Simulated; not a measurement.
# Simulated STM of Pd(111)-(√3×√3)R30°-P, fcc site

Aim: Tersoff-Hamann images and vacuum spectra of Pd(111)-(√3×√3)R30°-P, fcc site.

Calculated with an electronic-structure code; plane-wave DFT, PBE-D3(BJ), built-in PAW, in the first sound run; inputs show where later runs differ.

## (1) Starting point

The cell holds 13 atoms: 12 Pd and 1 P. Its edges and angles: a = 4.764 Å, b = 4.764 Å, c = 25.680 Å, α = 90.0°, β = 90.0°, γ = 60.0°. Vacuum lies along c.

## (2) Relaxation

The structure is relaxed first, because levels and dipoles at a surface follow the positions of the outer atoms.

The input, input.yaml:

```yaml
crystal:
  lattice:
    - [4.7642575497, 0.0, 0.0]
    - [2.3821287749, 4.1259680682, 0.0]
    - [0.0, 0.0, 25.6797505889]
  atoms:
    - { symbol: Pd, position: [0.0, 0.0, 0.3310000995] }
    - { symbol: Pd, position: [0.33333333, 0.33333333, 0.3310000995] }
    - { symbol: Pd, position: [0.66666667, 0.66666667, 0.3310000995] }
    - { symbol: Pd, position: [0.0, 0.66666667, 0.4184578238] }
    - { symbol: Pd, position: [0.33333333, 0.0, 0.4184578238] }
    - { symbol: Pd, position: [0.66666667, 0.33333333, 0.4184578238] }
    - { symbol: Pd, position: [0.0, 0.33333333, 0.5059155481] }
    - { symbol: Pd, position: [0.33333333, 0.66666667, 0.5059155481] }
    - { symbol: Pd, position: [0.66666667, 0.0, 0.5059155481] }
    - { symbol: Pd, position: [0.0, 0.0, 0.5933732724] }
    - { symbol: Pd, position: [0.33333333, 0.33333333, 0.5933732724] }
    - { symbol: Pd, position: [0.66666667, 0.66666667, 0.5933732724] }
    - { symbol: P, position: [0.3333333333, 1.0, 0.6689999005] }
kpoints:
  mp_grid: { grid: [7, 7, 1] }
hamiltonian:
  xc: pbe
  dispersion: d3bj
scf:
  occupations: { method: fermi_dirac, width: 0.1 }
  convergence: { dr2_threshold: 1.0e-08 }
efield:
  axis: 3
  dipole_correction: true
  ramp_position: 0.97
  ramp_width: 0.06
relax:
  f_tol: 0.015
  max_steps: 90
  constraints: [{ sites: [0, 1, 2, 3, 4, 5] }]
output:
  write_potential: true
  write_density: true
  volumetric_format: npy
```

Launch:

```
> dft run input.yaml --threads 4 --pin off --max-ram 12288MiB --backend cpu --events-out ev --progress --plain --runs-dir out
```

Numbers of over 12 decimals in the logs are rounded to 6 here.

Output:

```text
Engine: dft, x86_64-unknown-linux-gnu
Pseudopotentials: kind: paw
Pseudopotential: Pd, paw, valence charge 18, recommended cutoff 420 eV (normal), Pd.paw
Pseudopotential: P, paw, valence charge 5, recommended cutoff 420 eV (normal), P.paw
Functional definition: PBE
  parameter kappa = 0.804
  parameter beta = 0.066725
  exchange = pbe_x(kappa = kappa, mu = beta*pi^2/3)
  correlation = pbe_c(beta = beta)
Crystal: 13 atoms, lattice volume = 504.791 Å³
Basis set: ecut = 420 eV, 9811 PW (Γ), exchange–correlation on 64×64×360 points (8 copies of the dense FFT grid, shifted against one another)
Bands: 133, of which v1, the nominal top of the filled ones, is band 111 counted from 1 (110 counted from 0)
Symmetry: 6 space group operations
Space group: P31m (ITA 157), of the structure as read, at distance tolerance 8.0e-5 Å
k-points: 8 of 49 (time reversal used)
Non-local potential: Pd, projectors of the file, l = 0: 2, l = 1: 2, l = 2: 2, l = 3: 1
Non-local potential: P, projectors of the file, l = 0: 2, l = 1: 2, l = 2: 2
PAW form: soft (Blöchl's): semilocal exchange-correlation on the pseudo side does not see the compensation charge
PAW one-centre angular grid: Pd, 590 points (default); XC on 64 Gauss nodes
PAW one-centre angular grid: P, 110 points (default); XC on 64 Gauss nodes
Initial density: superposition of atomic densities (neutral atoms: chi_scale 0, normalization atom), corrected by the library's trained network
Initial wavefunctions: pseudopotential atomic-orbital guess
Functional: x = pbe(κ = 0.804, μ = 0.219515), c = pbe(β = 0.066725)
SCF iter   1: F=—  HF=-84434.131630 eV  |F-HF|=—  |Δ(HF+E_count)|=         —  Δρ=8.05e-3  dr2=2.55e0  ethr=1.77e-3  p=0.018 e·Å  D=6.58e-3 V/Å  ΔV_dip=-0.17 eV  dr2_dipole=1.59e-1  V_vac-E_F(+/−)=4.76/4.93 eV  ⟨swp⟩=7.6  Hψ=4619  notcnv=0  defer=49
efield: sawtooth ramp at fractional position 0.9700 (set: `efield.ramp_position`, or a place that a band, a saddle search or an elastic batch's reference lends), width 0.0600; the density the first Hamiltonian is built on has a dipole p = 0.018 e·Å; the dipole correction subtracts the counter field D = 6.58e-3 V/Å, which shifts the + side's vacuum level by -0.17 eV against the − side's; the planar-averaged density in the ramp window peaks in size at 2.4e-5 e/Å³
preconditioner: auto → LDOS  [metal: Δε(μ)=0.064 eV  Ē_g=6.862 eV  σ=0.100 eV  W_gap=0.16  n_scr=108 (ndim 8)  ℏωp=18.5 eV  f_vac=0.569  D(μ)=21.03/eV (n_scr^D=178)  β→1.0]
SCF iter   2: F=—  HF=-84434.098389 eV  |F-HF|=—  |Δ(HF+E_count)|=   3.32e-2  Δρ=4.97e-3  dr2=2.29e-1  ethr=1.15e-3  p=0.018 e·Å  D=6.28e-3 V/Å  ΔV_dip=-0.16 eV  dr2_dipole=4.69e-2  V_vac-E_F(+/−)=5.05/5.21 eV  ⟨swp⟩=2.4  Hψ=1293  notcnv=0  defer=78
SCF iter   3: F=—  HF=-84434.079001 eV  |F-HF|=—  |Δ(HF+E_count)|=   1.94e-2  Δρ=1.84e-3  dr2=1.14e-1  ethr=1.04e-4  p=0.014 e·Å  D=5.02e-3 V/Å  ΔV_dip=-0.13 eV  dr2_dipole=2.28e-3  V_vac-E_F(+/−)=5.01/5.14 eV  ⟨swp⟩=2.0  Hψ=1558  notcnv=0  defer=78
SCF iter   4: F=—  HF=-84434.074988 eV  |F-HF|=—  |Δ(HF+E_count)|=   4.01e-3  Δρ=1.30e-3  dr2=2.79e-2  ethr=5.18e-5  p=0.019 e·Å  D=6.86e-3 V/Å  ΔV_dip=-0.18 eV  dr2_dipole=5.32e-4  V_vac-E_F(+/−)=5.01/5.19 eV  ⟨swp⟩=2.0  Hψ=1256  notcnv=0  defer=78
SCF iter   5: F=—  HF=-84434.074245 eV  |F-HF|=—  |Δ(HF+E_count)|=   7.44e-4  Δρ=4.25e-4  dr2=2.65e-3  ethr=1.26e-5  p=0.019 e·Å  D=6.95e-3 V/Å  ΔV_dip=-0.18 eV  dr2_dipole=2.70e-4  V_vac-E_F(+/−)=5.02/5.20 eV  ⟨swp⟩=1.6  Hψ=1112  notcnv=0  defer=78
SCF iter   6: F=—  HF=-84434.074176 eV  |F-HF|=—  |Δ(HF+E_count)|=   6.90e-5  Δρ=1.94e-4  dr2=4.54e-4  ethr=1.20e-6  p=0.020 e·Å  D=7.10e-3 V/Å  ΔV_dip=-0.18 eV  dr2_dipole=1.03e-5  V_vac-E_F(+/−)=5.02/5.20 eV  ⟨swp⟩=1.9  Hψ=1411  notcnv=0  defer=78
SCF iter   7: F=—  HF=-84434.074181 eV  |F-HF|=—  |Δ(HF+E_count)|=   4.92e-6  Δρ=8.76e-5  dr2=1.13e-4  ethr=2.06e-7  p=0.020 e·Å  D=7.12e-3 V/Å  ΔV_dip=-0.18 eV  dr2_dipole=3.59e-6  V_vac-E_F(+/−)=5.02/5.20 eV  ⟨swp⟩=1.5  Hψ=1110  notcnv=0  defer=78
SCF iter   8: F=—  HF=-84434.074170 eV  |F-HF|=—  |Δ(HF+E_count)|=   1.11e-5  Δρ=3.47e-5  dr2=1.64e-5  ethr=5.10e-8  p=0.020 e·Å  D=7.11e-3 V/Å  ΔV_dip=-0.18 eV  dr2_dipole=1.07e-6  V_vac-E_F(+/−)=5.02/5.20 eV  ⟨swp⟩=1.8  Hψ=1186  notcnv=0  defer=78
SCF iter   9: F=—  HF=-84434.074579 eV  |F-HF|=—  |Δ(HF+E_count)|=   4.09e-4  Δρ=9.71e-6  dr2=1.52e-6  ethr=7.41e-9  p=0.020 e·Å  D=7.09e-3 V/Å  ΔV_dip=-0.18 eV  dr2_dipole=1.81e-7  V_vac-E_F(+/−)=5.02/5.20 eV  ⟨swp⟩=2.0  Hψ=1508  notcnv=0  defer=77
SCF iter  10: F=—  HF=-84434.074579 eV  |F-HF|=—  |Δ(HF+E_count)|=   1.75e-7  Δρ=3.70e-6  dr2=2.48e-7  ethr=6.87e-10  p=0.020 e·Å  D=7.10e-3 V/Å  ΔV_dip=-0.18 eV  dr2_dipole=3.35e-8  V_vac-E_F(+/−)=5.02/5.20 eV  ⟨swp⟩=2.1  Hψ=1517  notcnv=0  defer=77
SCF iter  11: F=—  HF=-84434.074579 eV  |F-HF|=—  |Δ(HF+E_count)|=   1.26e-7  Δρ=2.02e-6  dr2=4.01e-8  ethr=1.12e-10  p=0.020 e·Å  D=7.10e-3 V/Å  ΔV_dip=-0.18 eV  dr2_dipole=4.07e-10  V_vac-E_F(+/−)=5.02/5.20 eV  ⟨swp⟩=2.0  Hψ=1404  notcnv=0  defer=77
SCF iter  12: F=—  HF=-84434.074579 eV  |F-HF|=—  |Δ(HF+E_count)|=   1.71e-8  Δρ=1.37e-6  dr2=1.68e-8  ethr=4.52e-12  p=0.020 e·Å  D=7.10e-3 V/Å  ΔV_dip=-0.18 eV  dr2_dipole=1.97e-12  V_vac-E_F(+/−)=5.02/5.20 eV  ⟨swp⟩=9.0  Hψ=6717  notcnv=0
SCF iter  13: F=-84434.074579 eV  HF=-84434.074579 eV  |F-HF|=5.65e-9  |Δ(HF+E_count)|=   2.21e-8  Δρ=7.46e-7  dr2=5.73e-9  ethr=4.52e-12  p=0.020 e·Å  D=7.10e-3 V/Å  ΔV_dip=-0.18 eV  dr2_dipole=3.81e-10  V_vac-E_F(+/−)=5.02/5.20 eV  ⟨swp⟩=8.0  Hψ=6251  notcnv=0
SCF 1 converged in 13 iterations: F = -84434.074579 eV  dr2 = 5.73e-9
  greatest PAW one-centre occupation: 0.999 electrons in one spin orbital (limit 2), on the Pd atom at site 2 (counted from 0), in its partial waves of l = 0
relax step   1: F+E_penalty+E_count = -84434.07457893 eV  Δ(F+E_penalty+E_count) = +0.000e0 eV  max|allowed force component| = 3.633e0 eV/Å  Δτ_max = 0.0000 Å  (13 SCF iters, accepted)
Initial density: handed on by an earlier stage of this run
Initial wavefunctions: those handed on with the density
iter 1 solved again at ethr=1.09e-4 eV; its pass at ethr=3.10e-3 eV (dr2=2.41e-1 eV) is discarded
SCF iter   1: F=—  HF=-84434.839793 eV  |F-HF|=—  |Δ(HF+E_count)|=         —  Δρ=5.36e-3  dr2=1.68e-1  ethr=1.09e-4  p=0.020 e·Å  D=7.10e-3 V/Å  ΔV_dip=-0.18 eV  dr2_dipole=1.26e-2  V_vac-E_F(+/−)=5.03/5.21 eV  ⟨swp⟩=2.0  Hψ=4186  notcnv=0  defer=61
[...]
relax step   4: F+E_penalty+E_count = -84434.96243132 eV  Δ(F+E_penalty+E_count) = -1.702e-2 eV  max|allowed force component| = 5.516e-2 eV/Å  Δτ_max = 0.0599 Å  (11 SCF iters, accepted)
SCF iter   1: F=—  HF=-84434.963719 eV  |F-HF|=—  |Δ(HF+E_count)|=         —  Δρ=7.55e-4  dr2=2.47e-3  ethr=6.43e-6  p=0.022 e·Å  D=7.88e-3 V/Å  ΔV_dip=-0.20 eV  dr2_dipole=1.43e-6  V_vac-E_F(+/−)=5.00/5.20 eV  ⟨swp⟩=3.2  Hψ=2739  notcnv=0  defer=79
efield: sawtooth ramp at fractional position 0.9700 (set: `efield.ramp_position`, or a place that a band, a saddle search or an elastic batch's reference lends), width 0.0600; the density the first Hamiltonian is built on has a dipole p = 0.022 e·Å; the dipole correction subtracts the counter field D = 7.88e-3 V/Å, which shifts the + side's vacuum level by -0.20 eV against the − side's; the planar-averaged density in the ramp window peaks in size at 4.0e-6 e/Å³
preconditioner: auto → LDOS  [metal: Δε(μ)=0.037 eV  Ē_g=7.150 eV  σ=0.100 eV  W_gap=0.09  n_scr=108 (ndim 8)  ℏωp=18.5 eV  f_vac=0.575  D(μ)=19.35/eV (n_scr^D=122)  β→1.0]
SCF iter   2: F=—  HF=-84434.964099 eV  |F-HF|=—  |Δ(HF+E_count)|=   3.79e-4  Δρ=5.72e-4  dr2=4.81e-3  ethr=1.12e-6  p=0.021 e·Å  D=7.61e-3 V/Å  ΔV_dip=-0.20 eV  dr2_dipole=2.41e-4  V_vac-E_F(+/−)=5.01/5.20 eV  ⟨swp⟩=3.0  Hψ=2161  notcnv=0  defer=79
SCF iter   3: F=—  HF=-84434.963151 eV  |F-HF|=—  |Δ(HF+E_count)|=   9.48e-4  Δρ=9.69e-5  dr2=8.44e-5  ethr=1.12e-6  p=0.022 e·Å  D=7.88e-3 V/Å  ΔV_dip=-0.20 eV  dr2_dipole=1.59e-5  V_vac-E_F(+/−)=5.00/5.20 eV  ⟨swp⟩=2.1  Hψ=1788  notcnv=0  defer=79
SCF iter   4: F=—  HF=-84434.963123 eV  |F-HF|=—  |Δ(HF+E_count)|=   2.79e-5  Δρ=5.48e-5  dr2=2.43e-5  ethr=3.82e-8  p=0.022 e·Å  D=7.91e-3 V/Å  ΔV_dip=-0.20 eV  dr2_dipole=2.29e-7  V_vac-E_F(+/−)=5.00/5.20 eV  ⟨swp⟩=3.0  Hψ=2018  notcnv=0  defer=79
SCF iter   5: F=—  HF=-84434.963106 eV  |F-HF|=—  |Δ(HF+E_count)|=   1.62e-5  Δρ=1.85e-5  dr2=2.97e-6  ethr=1.10e-8  p=0.022 e·Å  D=7.91e-3 V/Å  ΔV_dip=-0.20 eV  dr2_dipole=5.33e-7  V_vac-E_F(+/−)=5.00/5.20 eV  ⟨swp⟩=2.1  Hψ=1465  notcnv=0  defer=79
SCF iter   6: F=—  HF=-84434.963470 eV  |F-HF|=—  |Δ(HF+E_count)|=   3.64e-4  Δρ=5.87e-6  dr2=8.27e-7  ethr=1.34e-9  p=0.022 e·Å  D=7.91e-3 V/Å  ΔV_dip=-0.20 eV  dr2_dipole=1.42e-7  V_vac-E_F(+/−)=5.00/5.20 eV  ⟨swp⟩=2.0  Hψ=1489  notcnv=0  defer=79
SCF iter   7: F=—  HF=-84434.963470 eV  |F-HF|=—  |Δ(HF+E_count)|=   8.70e-8  Δρ=3.20e-6  dr2=1.13e-7  ethr=3.74e-10  p=0.022 e·Å  D=7.92e-3 V/Å  ΔV_dip=-0.20 eV  dr2_dipole=2.07e-9  V_vac-E_F(+/−)=5.00/5.20 eV  ⟨swp⟩=2.0  Hψ=1429  notcnv=0  defer=79
SCF iter   8: F=—  HF=-84434.963471 eV  |F-HF|=—  |Δ(HF+E_count)|=   4.70e-8  Δρ=1.55e-6  dr2=2.50e-8  ethr=5.10e-11  p=0.022 e·Å  D=7.91e-3 V/Å  ΔV_dip=-0.20 eV  dr2_dipole=7.01e-11  V_vac-E_F(+/−)=5.00/5.20 eV  ⟨swp⟩=2.0  Hψ=1417  notcnv=0  defer=79
SCF iter   9: F=-84434.963471 eV  HF=-84434.963471 eV  |F-HF|=1.18e-8  |Δ(HF+E_count)|=   2.28e-8  Δρ=9.50e-7  dr2=8.74e-9  ethr=4.52e-12  p=0.022 e·Å  D=7.91e-3 V/Å  ΔV_dip=-0.20 eV  dr2_dipole=2.50e-11  V_vac-E_F(+/−)=5.00/5.20 eV  ⟨swp⟩=8.5  Hψ=6377  notcnv=0
SCF 5 converged in 9 iterations: F = -84434.963471 eV  dr2 = 8.74e-9
relax step   5: F+E_penalty+E_count = -84434.96347054 eV  Δ(F+E_penalty+E_count) = -1.039e-3 eV  max|allowed force component| = 6.196e-3 eV/Å  Δτ_max = 0.0110 Å  (9 SCF iters, accepted)
NSCF: frozen V_eff on 8 k-points
the band table was solved once a step of the walk had ended and its energy, with any forces and stress, was formed, with the checks that follow a solve (5649 applications of the Hamiltonian). They found nothing against the state; the energy, forces and stress were not computed again (output.eigenvalues in the input reference)
WARN: The output density's exchange-correlation potential varies sharply where the density is thin. Do not read a vacuum level from v_tot or v_xc, or from such a field of the output density. On a cell that repeats whose density bears no net charge and no dipole along the vacuum's axis use v_es (v_loc + v_h of the components); under efield.dipole_correction with no amplitude use v_es + v_field, which holds any externa [...]
SCF converged after 9 iterations
Free energy (F): -84434.963471 eV
Harris-Foulkes:  -84434.963471 eV  (|F-HF|=1.18e-8)
Internal energy: -84434.334184 eV  (E = F + TS)
E sigma→0 (E₀):  -84434.648827 eV
Entropy (-TS):   -0.629286 eV (-48.407 meV/atom)
Fermi energy:    4.119911 eV
Dipole field:    D = 0.007911 V/Å  (p = 0.022068 e·Å, saw-weighted, corrected)
Work function:   Φ+ = 4.9995 eV   Φ− = 5.2026 eV
Levels:          The Fermi level and band energies are counted from a zero that moves with the ramp; work functions are not
--- Per-component energies (eV) ---
  E_band       = -5030.930624
  E_kinetic    = 6237.300124
  E_local      = -420353.611792  (includes V_loc(G=0)·N_el)
  E_nonlocal   = 2640.701212
  E_hartree    = 206502.271796
  E_xc         = -2083.470141
  E_vxc        = -2597.108604  (∫ρ·V_xc dr)
  E_paw        = -45574.159632  (= ΣΔE_a)
  E_vpaw       = -3964.204588  (= ΣTr[D̂ρ^β])
  E_aug_tail   = 0.002669  (compensation charges beyond the density's cutoff)
  E_efield     = 0.000087  (sawtooth field / dipole correction)
  E_vefield    = 1.457613  (∫n·V_field dr)
  E_ewald      = 168203.122999
  E_disp       = -6.491506  (pairwise vdW)
  E_smearing   = -0.629286  (= −TS)
  E_closure    = -0.000000  (closes the sum)
  Σ components = -84434.963471   (vs F -84434.963471, Δ=0.00e0)
--- Forces (eV/Å), atoms counted from 1 ---
  atom   1  Pd     0.04110852    -0.00000000    -0.16193564
  atom   2  Pd    -0.02055426    -0.03560102    -0.16193564
  atom   3  Pd    -0.02055426     0.03560102    -0.16193564
  atom   4  Pd     0.00000000     0.00000000     0.23294105
  atom   5  Pd     0.00000000    -0.00000000     0.01311244
  atom   6  Pd     0.00000000     0.00000000     0.23294105
  atom   7  Pd    -0.00042488     0.00073591     0.00137323
  atom   8  Pd    -0.00042488    -0.00073591     0.00137323
  atom   9  Pd     0.00084976    -0.00000000     0.00137323
  atom  10  Pd     0.00008326    -0.00000000    -0.00116763
  atom  11  Pd    -0.00004163    -0.00007210    -0.00116763
  atom  12  Pd    -0.00004163     0.00007210    -0.00116763
  atom  13  P     -0.00000000     0.00000000     0.00619633
  max |Σ_I F_I| component: 7.90e-7 eV/Å
--- Band table (eV; the first three rows and the last of 8) ---
  k-point 0: bands = [... 107 lower, 3.7351, 3.8628, 3.8708, 3.9505, 3.9505, 4.5179, 5.2389, 5.2389, ... 18 higher]
  k-point 1: bands = [... 107 lower, 3.7817, 3.8485, 3.9566, 4.0016, 4.0932, 4.6609, 5.2593, 5.3150, ... 18 higher]
  k-point 2: bands = [... 107 lower, 3.8719, 3.9274, 4.0455, 4.1698, 4.2163, 4.7416, 5.1910, 5.5885, ... 18 higher]
  k-point 7: bands = [... 107 lower, 3.6810, 3.9000, 3.9045, 4.0076, 4.0325, 4.0546, 4.2834, 4.3713, ... 18 higher]
--- Relaxed structure (5 steps of the walk, 5 accepted, 0 SCFs on fresh bases) ---
  F+E_penalty+E_count = -84434.96347054 eV   max|allowed force component| = 6.196e-3 eV/Å
  atoms:
    - { symbol: Pd, position: [1.6666666309170166e-9, 0.0, 0.3310000995] }
    - { symbol: Pd, position: [0.333333, 0.333333, 0.3310000995] }
    - { symbol: Pd, position: [0.666667, 0.666667, 0.3310000995] }
    - { symbol: Pd, position: [0.0, 0.666667, 0.4184578238] }
    - { symbol: Pd, position: [0.333333, 0.0, 0.4184578238] }
    - { symbol: Pd, position: [0.666667, 0.333333, 0.4184578238] }
    - { symbol: Pd, position: [0.00016504, 0.333168, 0.506555] }
    - { symbol: Pd, position: [0.333333, 0.666832, 0.506555] }
    - { symbol: Pd, position: [0.666502, 2.4963817001863544e-19, 0.506555] }
    - { symbol: Pd, position: [-0.00539077, 1.4431144987101642e-18, 0.596684] }
    - { symbol: Pd, position: [0.333333, 0.338724, 0.596684] }
    - { symbol: Pd, position: [0.672057, 0.661276, 0.596684] }
    - { symbol: P, position: [0.333333, 1.000000, 0.655983] }
```

Wall time 71 s (4 threads of Intel Xeon Platinum 8259CL at 2.50GHz (Skylake/Cascade Lake), shared host); peak memory 1.7 GiB.

The steps of the relaxation:

```
step  energy less that of the first step (eV)  largest force component (eV/Å)
   1                                   0.0000                          3.6332
   2                                  -0.7480                          1.7928
   3                                  -0.8708                          0.6741
   4                                  -0.8879                          0.0552
   5                                  -0.8889                          0.0062
```

Forces are held to the 6 operations that the run works with; a distortion that breaks them can't arise in this run.

The atoms that moved most (Å):

```
atom      dx      dy      dz  length
 P13   0.000   0.000  -0.334   0.334
Pd11   0.013   0.022   0.085   0.089
Pd12   0.013  -0.022   0.085   0.089
Pd10  -0.026   0.000   0.085   0.089
 Pd9  -0.001   0.000   0.016   0.016
 Pd7   0.000  -0.001   0.016   0.016
 Pd8   0.000   0.001   0.016   0.016
```

Numbers from this step:

* energy at zero smearing: -84434.6488 eV
* work function, upper face: 4.999 eV
* work function, lower face: 5.203 eV
* dipole along the normal: 0.02207 e·Å
* step between the vacuum levels: -0.2031 eV

The relaxation took 5 steps and lowered the energy by 0.89 eV; the largest force on the free atoms ends at 0.0062 eV/Å.

The work function of the upper face is 5.00 eV.

(Part 1 of 4 ends here.)

[Logs are printed without paths, hosts, clocks, repeated set-up lines and the standing remarks that a program may print on its own settings, such as how far it seeks lower states.]

[Hosts, paths, dates, database ids (printed as entryN), source tags and the programs' standing remarks are cut or masked in the printed files.]
